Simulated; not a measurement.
# Vacuum decay of the empty states and tunnelling current over Pt(100)-(2×1) missing row

A tunnelling microscope keeps its height by holding the current constant, so the current's dependence on distance sets how finely height is resolved. The case here is a platinum (100) surface with every second top row missing, probed at a sample bias of +0.5 V. How fast does the density of its empty states fall off into the vacuum, and by what factor does the current drop when the tip withdraws by one ångström? The first attempt below contains an error, which a check exposes and which is then corrected.

The surface is a model. Missing rows are familiar from Pt(110), whereas clean Pt(100) is known to form a quasi-hexagonal top layer.

| quantity | symbol | value | unit | origin |
| --- | --- | --- | --- | --- |
| work function of the upper face | $\phi$ | 5.242 | eV | computed [1] |
| sample bias: states between the Fermi level and eV count | $V$ | 0.5 | V | chosen condition |
| middle of the range of heights, 3 to 5 Å over the top atoms, in which the decay is read | $z$ | 4 | Å | chosen condition |
| computed decay constant: half the slope of ln(density) between 3 and 5 Å | $\kappa_{ref}$ | 1.236 | 1/Å | computed [1] |
| mean energy of the window weighted by the computed local density of states in the vacuum (over Pt (atom 6)) | $\langle E\rangle_{LDOS}$ | 0.26 | eV | computed [1] |

[1] Computed: unnamed code, plane-wave DFT, r2SCAN, built-in PAW; Tersoff-Hamann images.

Constants: $\hbar^2/2m_0$ = 3.81 eV Å².

## From the Schrödinger equation to a decay constant

Energies $E$ are counted from the Fermi level. The first approximation is a flat vacuum potential at height $\phi$:

$$-\frac{\hbar^2}{2m_0}\nabla^2\psi=(E-\phi)\,\psi .$$

A state with parallel wavevector $\mathbf k$ has the form $\psi\propto e^{i\mathbf k\cdot\mathbf r}e^{-qz}$. Insertion gives

$$q=\sqrt{\kappa^2+k^2},\qquad \frac{\hbar^2\kappa^2}{2m_0}=\phi-E .$$

In the Tersoff-Hamann approximation the current follows the density of the states in the bias window, taken at the centre of the tip. At $k=0$ each state contributes $e^{-2\kappa(E)z}$. Differentiating $\kappa^2$ gives

$$\frac{d\kappa}{dE}=-\frac{1}{2\kappa}\,\frac{2m_0}{\hbar^2}.$$

To first order in $E$ the weight therefore grows as $e^{E/E_0}$, with

$$E_0=\frac{\hbar^2}{2m_0}\,\frac{\kappa_F}{z}.$$

For a density of states that is flat in energy, the mean energy seen by the tip is

$$\langle E\rangle=\frac{\int_0^{eV}E\,e^{E/E_0}\,dE}{\int_0^{eV}e^{E/E_0}\,dE}
=\frac{E_0\,eV\,e^{eV/E_0}-E_0^2\left(e^{eV/E_0}-1\right)}{E_0\left(e^{eV/E_0}-1\right)}
=eV-E_0+\frac{eV}{e^{eV/E_0}-1}.$$

The logarithmic slope of the density contains the weighted mean of $\kappa(E)$. In so narrow a window this is nearly $\kappa$ at $\langle E\rangle$.

Next come the parallel momenta, all given equal weight at $z=0$. With $k\,dk=q\,dq$,

$$\int\frac{d^2k}{(2\pi)^2}\,e^{-2qz}=\frac{1}{2\pi}\int_\kappa^\infty q\,e^{-2qz}\,dq
=\frac{\kappa}{4\pi z}\,e^{-2\kappa z}\left(1+\frac{1}{2\kappa z}\right).$$

The last bracket is dropped, since $2\kappa z$ is about 9 here. The logarithmic slope is then $-(2\kappa+1/z)$, and half its size is the apparent decay constant:

$$\kappa_{app}=\kappa+\frac{1}{2z}.$$

## First working

At the Fermi level,

$$\kappa_F=\sqrt{\frac{5.242\ \text{eV}}{3.81\ \text{eV Å}^2}}=1.173\ \text{Å}^{-1}.$$

The energy scale of the weighting is

$$E_0=\frac{3.81\ \text{eV Å}^2\times1.173\ \text{Å}^{-1}}{4\ \text{Å}}=1.117\ \text{eV}.$$

With $eV/E_0=0.4476$ and $e^{0.4476}-1=0.5646$,

$$\langle E\rangle=\left(0.5-1.117+\frac{0.5}{0.5646}\right)\text{eV}=0.269\ \text{eV}.$$

This lies just above the middle of the window, as it should when $E_0$ exceeds $eV$. At this energy

$$\kappa=\sqrt{\frac{(5.242-0.269)\ \text{eV}}{3.81\ \text{eV Å}^2}}=1.142\ \text{Å}^{-1},$$

and with the parallel momenta

$$\kappa_{app}=\left(1.142+\frac{1}{2\times4}\right)\text{Å}^{-1}=1.267\ \text{Å}^{-1}.$$

Withdrawing the tip by 1 Å then reduces the current by the factor

$$f=e^{\kappa_{app}\cdot1\,\text{Å}}=e^{1.267}=3.55 .$$

## The check and the repair

Vacuum tunnelling over a clean metal is recognised by a current that changes by about one decade per ångström. A factor of 3.55 is only about half a decade, too little for a barrier of ordinary metallic height.

The decay constant itself is sound. The fault lies in the last step, which used the decay of the wave function. The current follows the density, the square of the wave function, so the exponent needs a factor of two:

$$f=e^{2\kappa_{app}\cdot1\,\text{Å}}=e^{2\times1.267}=12.6 .$$

The distance for one decade is

$$d_{10}=\frac{\ln 10}{2\times1.267\ \text{Å}^{-1}}=0.909\ \text{Å}.$$

## The density from the full calculation

The reference is a plane-wave density-functional calculation with the r2SCAN functional, evaluated in the same Tersoff-Hamann picture. It gives the density of the window, averaged over planes parallel to the surface.

Computed planar mean of the density of the window (computed: unnamed code, plane-wave DFT, r2SCAN, built-in PAW; Tersoff-Hamann images):

| height over the top atom (Å) | density (e/Å³) |
| --- | --- |
| 3.000 | 1.139×10⁻⁴ |
| 3.500 | 3.346×10⁻⁵ |
| 4.000 | 9.729×10⁻⁶ |
| 4.500 | 2.818×10⁻⁶ |
| 5.000 | 8.169×10⁻⁷ |

Half the slope of the logarithm between 3 and 5 Å is $\kappa_{ref}=1.236\ \text{Å}^{-1}$; the two end rows alone reproduce it to about 0.002 Å⁻¹. Read as a barrier height, this slope means

$$\phi_{app}=3.81\ \text{eV Å}^2\times(1.236\ \text{Å}^{-1})^2=5.82\ \text{eV},$$

which is more than the work function, although the states seen lie above the Fermi level.

The computed local density of states, taken over a platinum atom, has a mean energy of 0.26 eV in the window. With it,

$$\kappa_{LDOS}=\sqrt{\frac{(5.242-0.26)\ \text{eV}}{3.81\ \text{eV Å}^2}}=1.144\ \text{Å}^{-1}.$$

The parallel wavevector that would make up the rest is

$$k_\parallel^{eff}=\sqrt{1.236^2-1.144^2}\ \text{Å}^{-1}=0.47\ \text{Å}^{-1}.$$

| quantity | estimate | reference | unit | estimate less reference |
| --- | --- | --- | --- | --- |
| decay constant, zero parallel momentum | 1.142 | 1.236 (a) | 1/Å | −0.094 (−7.6 %) |
| decay constant with the sum over parallel momenta | 1.267 | 1.236 (a) | 1/Å | +0.031 (+2.5 %) |
| fall of the current for one ångström | 12.6 | 11.8 (a) | – | +0.80 (+6.8 %) |

(a) Full calculation, as in [1].

## What the differences mean

The estimate without parallel momentum decays too slowly. The energy weighting is not to blame, because the computed mean energy changes $\kappa$ by only 0.002 Å⁻¹. Parallel momentum has the right sign and size. For small $k$ the equal-weight sum contains the factor $e^{-k^2z/\kappa}$, whose mean square wavevector is $\kappa/z$; its root is about 0.5 Å⁻¹, close to $k_\parallel^{eff}$. The computed decay is thus close to what states spread over the surface zone would give.

The summed estimate is 2.5 % too high, and the dropped bracket would raise it by about another 0.01 Å⁻¹. Three causes can act the other way.

- **The origin of $z$.** It should be the plane where all parallel momenta weigh alike, which is uncertain by about an ångström. This shifts $1/2z$ by about 0.03 Å⁻¹ either way, as much as the miss itself.
- **The tail of the exchange-correlation potential.** It holds the potential below the vacuum level a few ångströms out and so slows the computed decay. Since $\kappa$ changes by about 0.1 Å⁻¹ per eV, a few tenths of an eV would suffice.
- **Unequal weights of the parallel momenta.** In the full calculation the decay constant is about 0.05 Å⁻¹ smaller for a narrow window just above the Fermi level than for one just below it, several times the change that the barrier alone would give. The mixture of parallel momenta therefore depends on energy, and equal weights are only an approximation.

The table bears on the second cause. The density falls by a slightly larger factor from 4 to 5 Å than from 3 to 4 Å. In a flat potential any positive mixture of decaying exponentials must become less steep with height, because the slowest survive. The slight steepening therefore shows that the potential in the calculation is not flat there. That the fading tail is responsible is argued, not shown: the run also warned of a rough exchange-correlation potential in thin density. How the miss divides among the three causes remains open.

Estimate and reference share the same work function, so their agreement tests the decay law and not that input. The plane average also hides the missing rows. The lateral variation of the density dies out faster than its mean, so the current should fall faster than average over the remaining rows and more slowly over the troughs.

For this model surface, then, the density near 4 Å falls as $e^{-2\kappa_{app}z}$, with $\kappa_{app}$ = 1.267 Å⁻¹ in the estimate and 1.236 Å⁻¹ in the full calculation, and the current drops about twelvefold per ångström.

## The next calculation

The next step is a calculation with a nonlocal self-energy, such as the $GW$ approximation, which supplies the image force that a semilocal potential lacks. At an unchanged work function it would lower the barrier, and with it the decay constant and the factor per ångström. Including a real tip would also replace $\phi$ by the mean of the two work functions: a tip of lower work function would reduce the decay further, one of higher work function would increase it.

Measured cost of this study's runs, whether or not they are used above (r2SCAN, Pt, 7 atoms, cutoff 500 eV), all on 4 threads of Arm Neoverse V2, shared host:

| run | k-mesh | wall time |
| --- | --- | --- |
| relaxation of atoms | 5×10×1 | 2.4 min |
| SCF and DOS | 12×22×1 | 4.1 min |
